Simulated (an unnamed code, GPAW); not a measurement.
**Na/Pt(110): simulated STM images**

What would a tunnelling microscope show on Na/Pt(110)?

Program: GPAW 26.7.0 and the unnamed code. Level of theory: unnamed-code plane waves; slab in vacuum with a dipole correction, relaxation, in the first sound run; inputs show where later runs differ. Results are calculated unless marked as measured.

**1. The starting structure**

The cell holds 6 atoms: 5 Pt and 1 Na. Its edges and angles: a = 3.920 Å, b = 2.772 Å, c = 22.036 Å, α = 90.0°, β = 90.0°, γ = 90.0°. Vacuum lies along c.

**2. Relaxation**

The atoms are relaxed first, since the surface dipole, and with it the work function, follows the positions of the outer layers. The lowest 3 atoms are held at bulk positions and keep their forces.

Input file input.yaml:

```yaml
crystal:
  lattice:
    - [3.92, 0.0, 0.0]
    - [0.0, 2.7718585823, 0.0]
    - [0.0, 0.0, 22.0364347578]
  atoms:
    - { symbol: Pt, position: [0.0, 0.0, 0.3176557405] }
    - { symbol: Pt, position: [0.5, 0.5, 0.3805483683] }
    - { symbol: Pt, position: [0.0, 0.0, 0.4434409962] }
    - { symbol: Pt, position: [0.5, 0.5, 0.5063336241] }
    - { symbol: Pt, position: [0.0, 0.0, 0.569226252] }
    - { symbol: Na, position: [0.5, 0.0, 0.6823442595] }
kpoints:
  mp_grid: { grid: [8, 11, 1] }
hamiltonian:
  xc: pbe
scf:
  occupations: { method: fermi_dirac, width: 0.1 }
efield:
  axis: 3
  dipole_correction: true
  ramp_width: 0.05
relax:
  f_tol: 0.02
  max_steps: 60
  constraints: [{ sites: [0, 1, 2] }]
output:
  write_potential: true
  write_density: true
  volumetric_format: npy
```

The run is started by

```console
$ dft run input.yaml --threads 4 --pin off --max-ram 8192MiB --backend cpu --events-out ev --progress --plain --runs-dir out
```

Numbers of over 12 decimals in the logs are rounded to 6 here.

The log of the run:

```text
Engine: dft, x86_64-unknown-linux-gnu
Pseudopotentials: kind: paw
Pseudopotential: Pt, paw, valence charge 18, recommended cutoff 420 eV (normal), Pt.paw
Pseudopotential: Na, paw, valence charge 9, recommended cutoff 420 eV (normal), Na.paw
Functional definition: PBE
  parameter kappa = 0.804
  parameter beta = 0.066725
  exchange = pbe_x(kappa = kappa, mu = beta*pi^2/3)
  correlation = pbe_c(beta = beta)
Crystal: 6 atoms, lattice volume = 239.441 Å³
Basis set: ecut = 420 eV, 4673 PW (Γ), exchange–correlation on 54×40×300 points (8 copies of the dense FFT grid, shifted against one another)
Bands: 60, of which v1, the nominal top of the filled ones, is band 50 counted from 1 (49 counted from 0)
Symmetry: 4 space group operations
Space group: Pmm2 (ITA 25), of the structure as read, at distance tolerance 6.2e-5 Å
k-points: 30 of 88
Non-local potential: Pt, projectors of the file, l = 0: 3, l = 1: 2, l = 2: 2, l = 3: 1
Non-local potential: Na, projectors of the file, l = 0: 3, l = 1: 2, l = 2: 1
PAW form: soft (Blöchl's): semilocal exchange-correlation on the pseudo side does not see the compensation charge
PAW one-centre angular grid: Pt, 590 points (default); XC on 64 Gauss nodes
PAW one-centre angular grid: Na, 110 points (default); XC on 64 Gauss nodes
Initial density: superposition of atomic densities (neutral atoms: chi_scale 0, normalization atom), corrected by the library's trained network
Initial wavefunctions: pseudopotential atomic-orbital guess
Functional: x = pbe(κ = 0.804, μ = 0.219515), c = pbe(β = 0.066725)
SCF iter   1: F=—  HF=-64099.612033 eV  |F-HF|=—  |Δ(HF+E_count)|=         —  Δρ=7.33e-3  dr2=1.10e0  ethr=1.77e-3  p=0.115 e·Å  D=8.72e-2 V/Å  ΔV_dip=-1.92 eV  dr2_dipole=3.99e-1  V_vac-E_F(+/−)=3.12/5.05 eV  ⟨swp⟩=7.5  Hψ=7139  notcnv=0  defer=11
efield: sawtooth ramp at fractional position 0.9750 (placed from the atoms, in the widest stretch of the axis that holds none; the zero of the levels goes with the place), width 0.0500; the density the first Hamiltonian is built on has a dipole p = 0.115 e·Å; the dipole correction subtracts the counter field D = 8.72e-2 V/Å, which shifts the + side's vacuum level by -1.92 eV against the − side's; the planar-averaged density in the ramp window peaks in size at 1.0e-4 e/Å³
preconditioner: auto → LDOS  [metal: Δε(μ)=0.014 eV  Ē_g=8.795 eV  σ=0.100 eV  W_gap=0.04  n_scr=52 (ndim 8)  ℏωp=18.1 eV  f_vac=0.525  D(μ)=9.02/eV (n_scr^D=66)  β→1.0]
SCF iter   2: F=—  HF=-64099.598677 eV  |F-HF|=—  |Δ(HF+E_count)|=   1.34e-2  Δρ=3.18e-3  dr2=4.41e-2  ethr=1.11e-3  p=0.139 e·Å  D=1.05e-1 V/Å  ΔV_dip=-2.31 eV  dr2_dipole=1.62e-3  V_vac-E_F(+/−)=2.99/5.30 eV  ⟨swp⟩=2.0  Hψ=2209  notcnv=0  defer=46
SCF iter   3: F=—  HF=-64099.599199 eV  |F-HF|=—  |Δ(HF+E_count)|=   5.22e-4  Δρ=1.55e-3  dr2=2.34e-2  ethr=4.45e-5  p=0.138 e·Å  D=1.05e-1 V/Å  ΔV_dip=-2.31 eV  dr2_dipole=6.13e-4  V_vac-E_F(+/−)=2.94/5.25 eV  ⟨swp⟩=2.0  Hψ=2732  notcnv=0  defer=48
SCF iter   4: F=—  HF=-64099.597126 eV  |F-HF|=—  |Δ(HF+E_count)|=   2.07e-3  Δρ=7.31e-4  dr2=2.90e-3  ethr=2.36e-5  p=0.142 e·Å  D=1.08e-1 V/Å  ΔV_dip=-2.37 eV  dr2_dipole=2.90e-5  V_vac-E_F(+/−)=2.93/5.30 eV  ⟨swp⟩=2.0  Hψ=2518  notcnv=0  defer=48
SCF iter   5: F=—  HF=-64099.597082 eV  |F-HF|=—  |Δ(HF+E_count)|=   4.47e-5  Δρ=2.57e-4  dr2=8.02e-4  ethr=2.93e-6  p=0.144 e·Å  D=1.09e-1 V/Å  ΔV_dip=-2.39 eV  dr2_dipole=9.35e-6  V_vac-E_F(+/−)=2.91/5.30 eV  ⟨swp⟩=2.0  Hψ=2623  notcnv=0  defer=47
SCF iter   6: F=—  HF=-64099.597023 eV  |F-HF|=—  |Δ(HF+E_count)|=   5.83e-5  Δρ=9.50e-5  dr2=4.49e-5  ethr=8.10e-7  p=0.144 e·Å  D=1.09e-1 V/Å  ΔV_dip=-2.40 eV  dr2_dipole=7.77e-7  V_vac-E_F(+/−)=2.90/5.31 eV  ⟨swp⟩=1.8  Hψ=2139  notcnv=0  defer=47
SCF iter   7: F=—  HF=-64099.597029 eV  |F-HF|=—  |Δ(HF+E_count)|=   5.45e-6  Δρ=3.13e-5  dr2=1.02e-5  ethr=1.01e-8  p=0.145 e·Å  D=1.09e-1 V/Å  ΔV_dip=-2.41 eV  dr2_dipole=3.46e-7  V_vac-E_F(+/−)=2.90/5.31 eV  ⟨swp⟩=12.5  Hψ=16831  notcnv=0
SCF iter   8: F=-64099.597027 eV  HF=-64099.597029 eV  |F-HF|=1.58e-6  |Δ(HF+E_count)|=   1.57e-7  Δρ=1.54e-5  dr2=2.02e-6  ethr=1.01e-8  p=0.145 e·Å  D=1.09e-1 V/Å  ΔV_dip=-2.41 eV  dr2_dipole=6.94e-9  V_vac-E_F(+/−)=2.90/5.31 eV  ⟨swp⟩=11.0  Hψ=14103  notcnv=0
WARN: efield: at this solve's end the planar-averaged density reaches 1.79e-5 e/Å³ inside the ramp window [0.9296, 0.0704] (bound 1e-5 e/Å³); the window's nearer edge stands 5.45 Å from this solve's nearest atom along the axis. Its work functions, free energy, forces, stress, dipole, levels and responses can be off, and this figure does not tell by how much. A short vacuum, a low `basis.ecutwfc` or `basis.ecutrho_ratio` and negative occupations (`scf.occupations.method`) can put density there. See the manual's quickstart, § The vacuum guard
SCF 1 converged in 8 iterations: F = -64099.597027 eV  dr2 = 2.02e-6
  greatest PAW one-centre occupation: 1.000 electrons in one spin orbital (limit 2), on the Pt atom at site 2 (counted from 0), in its partial waves of l = 0
relax step   1: F+E_penalty+E_count = -64099.59702729 eV  Δ(F+E_penalty+E_count) = +0.000e0 eV  max|allowed force component| = 1.294e0 eV/Å  Δτ_max = 0.0000 Å  (8 SCF iters, dr2 threshold 1.00e-5 eV, accepted)
Initial density: handed on by an earlier stage of this run
Initial wavefunctions: those handed on with the density
iter 1 solved again at ethr=1.68e-4 eV; its pass at ethr=3.10e-3 eV (dr2=1.67e-1 eV) is discarded
SCF iter   1: F=—  HF=-64099.856183 eV  |F-HF|=—  |Δ(HF+E_count)|=         —  Δρ=9.25e-3  dr2=1.58e-1  ethr=1.68e-4  p=0.145 e·Å  D=1.09e-1 V/Å  ΔV_dip=-2.41 eV  dr2_dipole=7.90e-3  V_vac-E_F(+/−)=2.92/5.33 eV  ⟨swp⟩=1.4  Hψ=6833  notcnv=0  defer=47
efield: sawtooth ramp at fractional position 0.9750 (handed on by an earlier solve), width 0.0500; the density the first Hamiltonian is built on has a dipole p = 0.145 e·Å; the dipole correction subtracts the counter field D = 1.09e-1 V/Å, which shifts the + side's vacuum level by -2.41 eV against the − side's; the planar-averaged density in the ramp window peaks in size at 1.8e-5 e/Å³
preconditioner: auto → LDOS  [metal: Δε(μ)=0.011 eV  Ē_g=8.821 eV  σ=0.100 eV  W_gap=0.03  n_scr=52 (ndim 8)  ℏωp=18.1 eV  f_vac=0.531  D(μ)=8.86/eV (n_scr^D=66)  β→1.0]
SCF iter   2: F=—  HF=-64099.846071 eV  |F-HF|=—  |Δ(HF+E_count)|=   1.01e-2  Δρ=3.25e-3  dr2=6.14e-2  ethr=1.60e-4  p=0.154 e·Å  D=1.17e-1 V/Å  ΔV_dip=-2.57 eV  dr2_dipole=1.28e-2  V_vac-E_F(+/−)=2.71/5.28 eV  ⟨swp⟩=2.0  Hψ=3189  notcnv=0  defer=47
[...]
SCF iter   2: F=—  HF=-64099.906178 eV  |F-HF|=—  |Δ(HF+E_count)|=   4.84e-3  Δρ=2.05e-3  dr2=1.30e-1  ethr=2.50e-4  p=0.176 e·Å  D=1.33e-1 V/Å  ΔV_dip=-2.92 eV  dr2_dipole=9.16e-2  V_vac-E_F(+/−)=2.38/5.30 eV  ⟨swp⟩=2.1  Hψ=2243  notcnv=0  defer=50
SCF iter   3: F=—  HF=-64099.901083 eV  |F-HF|=—  |Δ(HF+E_count)|=   5.09e-3  Δρ=8.23e-4  dr2=1.57e-2  ethr=1.31e-4  p=0.165 e·Å  D=1.24e-1 V/Å  ΔV_dip=-2.74 eV  dr2_dipole=5.10e-3  V_vac-E_F(+/−)=2.54/5.28 eV  ⟨swp⟩=2.0  Hψ=1888  notcnv=0  defer=50
SCF iter   4: F=—  HF=-64099.901033 eV  |F-HF|=—  |Δ(HF+E_count)|=   5.02e-5  Δρ=4.87e-4  dr2=1.25e-3  ethr=1.59e-5  p=0.165 e·Å  D=1.25e-1 V/Å  ΔV_dip=-2.75 eV  dr2_dipole=1.76e-4  V_vac-E_F(+/−)=2.53/5.28 eV  ⟨swp⟩=2.0  Hψ=2390  notcnv=0  defer=50
SCF iter   5: F=—  HF=-64099.900810 eV  |F-HF|=—  |Δ(HF+E_count)|=   2.23e-4  Δρ=1.58e-4  dr2=2.59e-4  ethr=1.27e-6  p=0.165 e·Å  D=1.25e-1 V/Å  ΔV_dip=-2.75 eV  dr2_dipole=3.07e-5  V_vac-E_F(+/−)=2.52/5.28 eV  ⟨swp⟩=2.0  Hψ=2576  notcnv=0  defer=48
SCF iter   6: F=—  HF=-64099.900810 eV  |F-HF|=—  |Δ(HF+E_count)|=   2.21e-7  Δρ=8.86e-5  dr2=4.96e-5  ethr=2.62e-7  p=0.166 e·Å  D=1.25e-1 V/Å  ΔV_dip=-2.76 eV  dr2_dipole=3.99e-7  V_vac-E_F(+/−)=2.52/5.28 eV  ⟨swp⟩=1.9  Hψ=2248  notcnv=0  defer=48
SCF iter   7: F=-64099.900803 eV  HF=-64099.900809 eV  |F-HF|=5.17e-6  |Δ(HF+E_count)|=   1.44e-6  Δρ=2.77e-5  dr2=5.34e-6  ethr=1.41e-8  p=0.166 e·Å  D=1.25e-1 V/Å  ΔV_dip=-2.76 eV  dr2_dipole=8.62e-7  V_vac-E_F(+/−)=2.51/5.28 eV  ⟨swp⟩=12.0  Hψ=15181  notcnv=0
WARN: efield: at this solve's end the planar-averaged density reaches 1.77e-5 e/Å³ inside the ramp window [0.9296, 0.0704] (bound 1e-5 e/Å³); by the running means of the window's planes the mean density over a ramp is at most 1.36e-5 e/Å³, which is held to the bound (the quickstart, § The vacuum guard, A window that rings); the window's nearer edge stands 5.45 Å from this solve's nearest atom along the axis. Its work [...]
SCF 3 converged in 7 iterations: F = -64099.900803 eV  dr2 = 5.34e-6
relax step   3: F+E_penalty+E_count = -64099.90080343 eV  Δ(F+E_penalty+E_count) = -6.585e-2 eV  max|allowed force component| = 1.778e-1 eV/Å  Δτ_max = 0.1952 Å  (7 SCF iters, dr2 threshold 1.40e-5 eV, accepted)
[...]
relax step   4: F+E_penalty+E_count = -64099.91233865 eV  Δ(F+E_penalty+E_count) = -1.154e-2 eV  max|allowed force component| = 5.984e-2 eV/Å  Δτ_max = 0.1476 Å  (8 SCF iters, dr2 threshold 4.23e-6 eV, accepted)
[...]
relax step   5: F+E_penalty+E_count = -64099.91323348 eV  Δ(F+E_penalty+E_count) = -8.948e-4 eV  max|allowed force component| = 3.884e-3 eV/Å  Δτ_max = 0.0321 Å  (7 SCF iters, dr2 threshold 4.06e-7 eV, accepted)
iter 1 solved again at ethr=1.53e-10 eV; its pass at ethr=3.10e-3 eV (dr2=1.51e-7 eV) is discarded
SCF iter   1: F=—  HF=-64099.913217 eV  |F-HF|=—  |Δ(HF+E_count)|=         —  Δρ=5.73e-6  dr2=1.51e-7  ethr=1.53e-10  p=0.171 e·Å  D=1.29e-1 V/Å  ΔV_dip=-2.84 eV  dr2_dipole=1.72e-9  V_vac-E_F(+/−)=2.44/5.28 eV  ⟨swp⟩=1.0  Hψ=4380  notcnv=0  defer=45
efield: sawtooth ramp at fractional position 0.9750 (handed on by an earlier solve), width 0.0500; the density the first Hamiltonian is built on has a dipole p = 0.171 e·Å; the dipole correction subtracts the counter field D = 1.29e-1 V/Å, which shifts the + side's vacuum level by -2.84 eV against the − side's; the planar-averaged density in the ramp window peaks in size at 8.2e-6 e/Å³
preconditioner: auto → LDOS  [metal: Δε(μ)=0.026 eV  Ē_g=8.823 eV  σ=0.100 eV  W_gap=0.07  n_scr=52 (ndim 8)  ℏωp=18.1 eV  f_vac=0.548  D(μ)=8.71/eV (n_scr^D=66)  β→1.0]
SCF iter   2: F=—  HF=-64099.913234 eV  |F-HF|=—  |Δ(HF+E_count)|=   1.63e-5  Δρ=6.78e-6  dr2=3.32e-7  ethr=1.53e-10  p=0.171 e·Å  D=1.29e-1 V/Å  ΔV_dip=-2.84 eV  dr2_dipole=8.75e-10  V_vac-E_F(+/−)=2.44/5.28 eV  ⟨swp⟩=2.0  Hψ=3149  notcnv=0  defer=45
SCF iter   3: F=-64099.913234 eV  HF=-64099.913234 eV  |F-HF|=3.32e-9  |Δ(HF+E_count)|=   6.91e-8  Δρ=9.43e-7  dr2=3.77e-9  ethr=1.01e-10  p=0.171 e·Å  D=1.29e-1 V/Å  ΔV_dip=-2.84 eV  dr2_dipole=3.94e-10  V_vac-E_F(+/−)=2.44/5.28 eV  ⟨swp⟩=8.0  Hψ=13389  notcnv=0
SCF 6 converged in 3 iterations: F = -64099.913234 eV  dr2 = 3.77e-9
relax step   6: F+E_penalty+E_count = -64099.91323358 eV  Δ(F+E_penalty+E_count) = -9.934e-8 eV  max|allowed force component| = 3.908e-3 eV/Å  Δτ_max = 0.0000 Å  (3 SCF iters, accepted)
NSCF: frozen V_eff on 30 k-points
the band table was solved once a step of the walk had ended and its energy, with any forces and stress, was formed, with the checks that follow a solve (8377 applications of the Hamiltonian). They found nothing against the state; the energy, forces and stress were not computed again (output.eigenvalues in the input reference)
WARN: The output density's exchange-correlation potential varies sharply where the density is thin. Do not read a vacuum level from v_tot or v_xc, or from such a field of the output density. On a cell that repeats whose density bears no net charge and no dipole along the vacuum's axis use v_es (v_loc + v_h of the components); under efield.dipole_correction with no amplitude use v_es + v_field, which holds any externa [...]
SCF converged after 3 iterations
Free energy (F): -64099.913234 eV
Harris-Foulkes:  -64099.913234 eV  (|F-HF|=3.32e-9)
Internal energy: -64099.630327 eV  (E = F + TS)
E sigma→0 (E₀):  -64099.771780 eV
Entropy (-TS):   -0.282907 eV (-47.151 meV/atom)
Fermi energy:    5.416683 eV
Dipole field:    D = 0.128996 V/Å  (p = 0.170692 e·Å, saw-weighted, corrected)
Work function:   Φ+ = 2.4391 eV   Φ− = 5.2818 eV
Levels:          The Fermi level and band energies are counted from a zero that moves with the ramp; work functions are not
--- Per-component energies (eV) ---
  E_band       = -2425.199986
  E_kinetic    = 3305.989629
  E_local      = -128649.680201  (includes V_loc(G=0)·N_el)
  E_nonlocal   = 1116.354432
  E_hartree    = 62417.632636
  E_xc         = -1344.651927
  E_vxc        = -1559.707660  (∫ρ·V_xc dr)
  E_paw        = -47533.747186  (= ΣΔE_a)
  E_vpaw       = -1483.404242  (= ΣTr[D̂ρ^β])
  E_aug_tail   = 0.000962  (compensation charges beyond the density's cutoff)
  E_efield     = 0.011009  (sawtooth field / dipole correction)
  E_vefield    = 9.978034  (∫n·V_field dr)
  E_ewald      = 46588.460319
  E_smearing   = -0.282907  (= −TS)
  E_closure    = -0.000000  (closes the sum)
  Σ components = -64099.913234   (vs F -64099.913234, Δ=0.00e0)
--- Forces (eV/Å), atoms counted from 1 ---
  atom   1  Pt     0.00000000     0.00000000     0.34670602
  atom   2  Pt     0.00000000     0.00000000    -0.71953804
  atom   3  Pt     0.00000000     0.00000000     0.37183439
  atom   4  Pt     0.00000000     0.00000000     0.00032703
  atom   5  Pt     0.00000000     0.00000000     0.00390794
  atom   6  Na     0.00000000     0.00000000    -0.00327016
  max |Σ_I F_I| component: 3.28e-5 eV/Å
--- Band table (eV; the first three rows and the last of 30) ---
  k-point 0: bands = [... 46 lower, 4.5782, 4.7259, 4.9103, 5.2864, 5.4199, 5.5598, 5.8526, 6.8365, ... 6 higher]
  k-point 1: bands = [... 46 lower, 4.5588, 4.6627, 4.7379, 5.1547, 5.4358, 5.6794, 5.6821, 7.0071, ... 6 higher]
  k-point 2: bands = [... 46 lower, 4.4668, 4.5341, 4.6775, 5.1050, 5.2871, 5.8575, 6.0107, 7.4924, ... 6 higher]
  k-point 29: bands = [... 46 lower, 5.3905, 5.4480, 5.5740, 6.4180, 6.7620, 8.7644, 9.5326, 9.9945, ... 6 higher]
--- Relaxed structure (6 steps of the walk, 6 accepted, 0 SCFs on fresh bases) ---
  F+E_penalty+E_count = -64099.91323358 eV   max|allowed force component| = 3.908e-3 eV/Å
  atoms:
    - { symbol: Pt, position: [0.0, 0.0, 0.3176557405] }
    - { symbol: Pt, position: [0.5, 0.5, 0.380548] }
    - { symbol: Pt, position: [0.0, 0.0, 0.443441] }
    - { symbol: Pt, position: [0.5, 0.5, 0.513503] }
    - { symbol: Pt, position: [0.0, 0.0, 0.570397] }
    - { symbol: Na, position: [0.5, 0.0, 0.659753] }
```

Elapsed: 37 s, on 4 threads of Intel Xeon Platinum 8488C (Sapphire Rapids), shared host; peak memory 0.79 GiB; 2.3 min of CPU time.

Step by step:

```
step  energy less that of the first step (eV)  largest force component (eV/Å)
   1                                   0.0000                          1.2941
   2                                  -0.2379                          0.4732
   3                                  -0.3038                          0.1778
   4                                  -0.3153                          0.0598
   5                                  -0.3162                          0.0039
   6                                  -0.3162                          0.0039
```

The run keeps the 4 symmetry operations that it works with, so distortions that break them were not tested.

The atoms that moved most (Å):

```
atom     dx     dy      dz  length
 Na6  0.000  0.000  -0.498   0.498
 Pt4  0.000  0.000   0.158   0.158
 Pt5  0.000  0.000   0.026   0.026
```

Final coordinates:

```
Pt Na
1.0
     3.92000    0.00000    0.00000
     0.00000    2.77186    0.00000
     0.00000    0.00000   22.03643
Pt Na
5 1
Direct
  0.00000 0.00000 0.31766
  0.50000 0.50000 0.38055
  0.00000 0.00000 0.44344
  0.50000 0.50000 0.51350
  0.00000 0.00000 0.57040
  0.50000 0.00000 0.65975
```

Numbers from this step:

```
free energy             : -64099.9132 eV
smearing term TS        : 0.2829 eV
symmetry operations     : 4
upper work function     : 2.439 eV
lower work function     : 5.282 eV
dipole along the normal : 0.1707 e·Å
dipole field            : 0.1290 V/Å
vacuum level above      : 7.856 eV
vacuum level below      : 10.70 eV
```

The electrostatic potential energy of an electron (with the applied field's), less the Fermi level, planar mean oscillates, so the rows of the table below give means over windows of 1.47 Å about each position, cut where the curve ends. Its maxima inside the range that stand out by 2 % of the span (Å: eV): 0.6: 5.28, 7.6: -9.58, 9.1: -10.1, 10.6: -6.95, 12.0: -12.6, 13.7: 0.601. Its minima: 7.1: -13.3, 8.4: -14.1, 9.7: -13.9, 11.3: -14.3, 12.5: -14.0, 14.5: -6.74.

The electrostatic potential energy of an electron (with the applied field's), less the Fermi level, planar mean by z; means over each step:

z (Å), electrostatic potential energy of an electron (with the applied field's), less the Fermi level, planar mean (eV) and a bar from the least value:
```
     0.73        5.0 ##############################
     2.21        5.3 ##############################
     3.68        5.3 ##############################
     5.15        4.8 #############################
     6.62       -6.9 #########
     8.09      -11.9 
     9.55      -11.8 
    11.03      -11.1 #
    12.50      -11.7 
    13.97       -2.6 ################
    15.44       -0.8 ###################
    16.91        2.1 ########################
    18.38        2.4 #########################
    19.85        2.4 #########################
    21.32        2.6 #########################
```

The valence density, planar mean oscillates, so the rows of the table below give means over windows of 0.5 Å about each position, cut where the curve ends. Its maxima inside the range that stand out by 2 % of the span (Å: e/Å³): 7.05: 1.47, 8.37: 1.53, 9.70: 1.50, 11.31: 1.53, 12.49: 1.50, 14.54: 1.07. Its minima: 7.64: 0.852, 9.11: 0.835, 10.58: 0.636, 11.90: 1.05, 13.81: 0.143.

Valence density, planar mean against z; means over each step:

z (Å), valence density, planar mean (e/Å³) and a bar:
```
      3.5       0.00 
      4.0       0.00 
      4.5       0.00 
      5.0       0.01 
      5.5       0.03 #
      6.0       0.17 ####
      6.5       0.78 ################
      7.0       1.39 #############################
      7.5       1.03 ######################
      8.0       1.15 ########################
      8.5       1.41 ##############################
      9.0       0.95 ####################
      9.5       1.28 ###########################
     10.0       1.29 ###########################
     10.5       0.74 ################
     11.0       1.19 #########################
     11.5       1.40 #############################
     12.0       1.14 ########################
     12.5       1.43 ##############################
     13.0       0.93 ####################
     13.5       0.26 #####
     14.0       0.30 ######
     14.5       0.92 ###################
     15.0       0.36 ########
     15.5       0.03 #
     16.0       0.01 
     16.5       0.01 
     17.0       0.00 
     17.5       0.00 
     18.0       0.00 
     18.5       0.00 
     19.0       0.00
```

The relaxation lowered the energy of the cell by 0.316 eV.

[end of part 1 of 3]

[Logs are printed without paths, hosts, clocks, repeated set-up lines and the standing remarks that a program may print on its own settings, such as how far it seeks lower states.]

[Hosts, paths, dates, database ids (printed as entryN), source tags and the programs' standing remarks are cut or masked in the printed files.]
